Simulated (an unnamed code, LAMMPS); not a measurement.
# What went wrong? amorphous 71GeO2-29Lu2O3 (mol %) (61 atoms)

Program: the unnamed code. The cell: 12 Ge, 10 Lu and 39 O.

input.yaml

```yaml
crystal:
  lattice:
    - [9.72818, 0.0, 0.0]
    - [0.0, 9.72818, 0.0]
    - [0.0, 0.0, 9.72818]
  atoms:
    - { symbol: Ge, position: [0.93372, 0.39848, 0.10626] }
    - { symbol: Ge, position: [0.93314, 0.72523, 0.06831] }
    - { symbol: Ge, position: [0.55485, 0.40764, 0.81135] }
    - { symbol: Ge, position: [0.61403, 0.56048, 0.54048] }
    - { symbol: Ge, position: [0.59973, 0.83043, 0.01209] }
    - { symbol: Ge, position: [0.2357, 0.49973, 0.88942] }
    - { symbol: Ge, position: [0.90781, 0.70414, 0.41596] }
    - { symbol: Ge, position: [0.87641, 0.18855, 0.83432] }
    - { symbol: Ge, position: [0.94317, 0.04954, 0.41104] }
    - { symbol: Ge, position: [0.36539, 0.61964, 0.16793] }
    - { symbol: Ge, position: [0.60867, 0.37147, 0.16121] }
    - { symbol: Ge, position: [0.46537, 0.06385, 0.2019] }
    - { symbol: Lu, position: [0.11544, 0.8564, 0.77663] }
    - { symbol: Lu, position: [0.50263, 0.04623, 0.80837] }
    - { symbol: Lu, position: [0.57637, 0.18867, 0.49163] }
    - { symbol: Lu, position: [0.92074, 0.54906, 0.72898] }
    - { symbol: Lu, position: [0.39836, 0.86278, 0.45905] }
    - { symbol: Lu, position: [0.2039, 0.24044, 0.34166] }
    [... 37 atom lines left out ...]
    - { symbol: O, position: [0.01007, 0.07418, 0.81422] }
    - { symbol: O, position: [0.9154, 0.87773, 0.45805] }
    - { symbol: O, position: [0.57166, 0.20904, 0.22053] }
    - { symbol: O, position: [0.06954, 0.36333, 0.20784] }
    - { symbol: O, position: [0.46472, 0.64874, 0.54722] }
    - { symbol: O, position: [0.21317, 0.82447, 0.57809] }
kpoints:
  mp_grid: { grid: [1, 1, 1] }
hamiltonian:
  xc: pbe
scf:
  occupations: { method: fermi_dirac, width: 0.3 }
  n_extra_bands: 0
  max_iter: 50
output:
  forces: true
```

Started as:

```console
$ dft run input.yaml --threads 4 --pin off --max-ram 8192MiB --backend cpu --events-out ev --progress --plain --runs-dir out
```

Output:

```text
Error: inconsistent input (scf.n_extra_bands, scf.occupations.method): n_bands = 326 leaves no empty band above the 326 bands per channel that the deck's 652 electrons occupy, and the occupations search for the Fermi level (a smearing at a finite width, or tetrahedra): [...]
```

It took 0.06 s on 4 threads of Intel Xeon Platinum 8559C (Emerald Rapids), shared host; peak memory 0.11 GiB.

Q: Name the fault and the fix.

Too few bands: scf.n_extra_bands = 0, scf.occupations.method = "fermi_dirac" and scf.occupations.width = 0.3.

The fix is to take out scf.n_extra_bands.

The program refused it before any cycle.

[Logs are printed without paths, hosts, clocks, repeated set-up lines and the standing remarks that a program may print on its own settings, such as how far it seeks lower states.]

[Hosts, paths, dates, database ids (printed as entryN), source tags and the programs' standing remarks are cut or masked in the printed files.]
